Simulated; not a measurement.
Planning a run of the program on ScAlN2 (wurtzite [0001] superlattice). The input:

```yaml
crystal:
  lattice:
    - [3.2967287773, 0.0, 0.0]
    - [-1.6483643887, 2.8550508705, 0.0]
    - [0.0, 0.0, 15.6017762294]
  atoms:
    - { symbol: Al, position: [0.3333333333, 0.6666666667, 0.0211159603] }
    - { symbol: "N", position: [0.3333333333, 0.6666666667, 0.1427762209] }
    - { symbol: Al, position: [0.6666666667, 0.3333333333, 0.1743226784] }
    - { symbol: "N", position: [0.6666666667, 0.3333333333, 0.2961938359] }
    - { symbol: Al, position: [0.3333333333, 0.6666666667, 0.3277048336] }
    - { symbol: "N", position: [0.3333333333, 0.6666666667, 0.4483246449] }
    - { symbol: Sc, position: [0.6666666667, 0.3333333333, 0.4905576048] }
    - { symbol: "N", position: [0.6666666667, 0.3333333333, 0.6260444802] }
    - { symbol: Sc, position: [0.3333333333, 0.6666666667, 0.6709052438] }
    - { symbol: "N", position: [0.3333333333, 0.6666666667, 0.8062839737] }
    - { symbol: Sc, position: [0.6666666667, 0.3333333333, 0.8513274535] }
    - { symbol: "N", position: [0.6666666667, 0.3333333333, 0.9882413845] }
kpoints:
  mp_grid: { grid: [6, 6, 2] }
hamiltonian:
  xc: pbesol
  pseudopotentials: { kind: paw, paw: { folder: soft_1 }, xc_functional: pbe }
scf:
  occupations: { method: fixed }
gw:
  n_empty_bands: 97
  ecut_chi: 44
  qp_bands: [v4, c4]
  qp_kpoints: band_edges
  screening: { model: contour_deformation }
```

```sh
dft run input.yaml --threads 8 --pin off --max-ram 17510MiB --backend cpu --events-out ev --progress --plain --runs-dir out
```

Q: Estimate wall time and host memory on 8 threads of Arm Neoverse N1, shared host.

It took 96 s; on shared hardware allow 48 s to 3.2 min. Peak host memory was 1.3 GiB. The sizes that set the cost: 2933 plane waves a state, 14 irreducible k points, 133 bands summed, 95 plane waves in the screening and 11 SCF cycles.

The screening grows as filled bands × empty bands × pairs of k points, times the square of the screening basis for the matrix.

[Paths, hosts, dates, memory and timing lines, banners, echoed tables and standing remarks are left out of the program output.]

[Logs are printed without paths, hosts, clocks, repeated set-up lines and the standing remarks that a program may print on its own settings, such as how far it seeks lower states.]

[Runs of the session that timed out or met a known fault of the program may be left out.]

[Cells called generated may have been cut or substituted from an entry of the Crystallography Open Database or the Materials Project.]

[Hosts, paths, dates, database ids (printed as entryN), source tags and the programs' standing remarks are cut or masked in the printed files.]
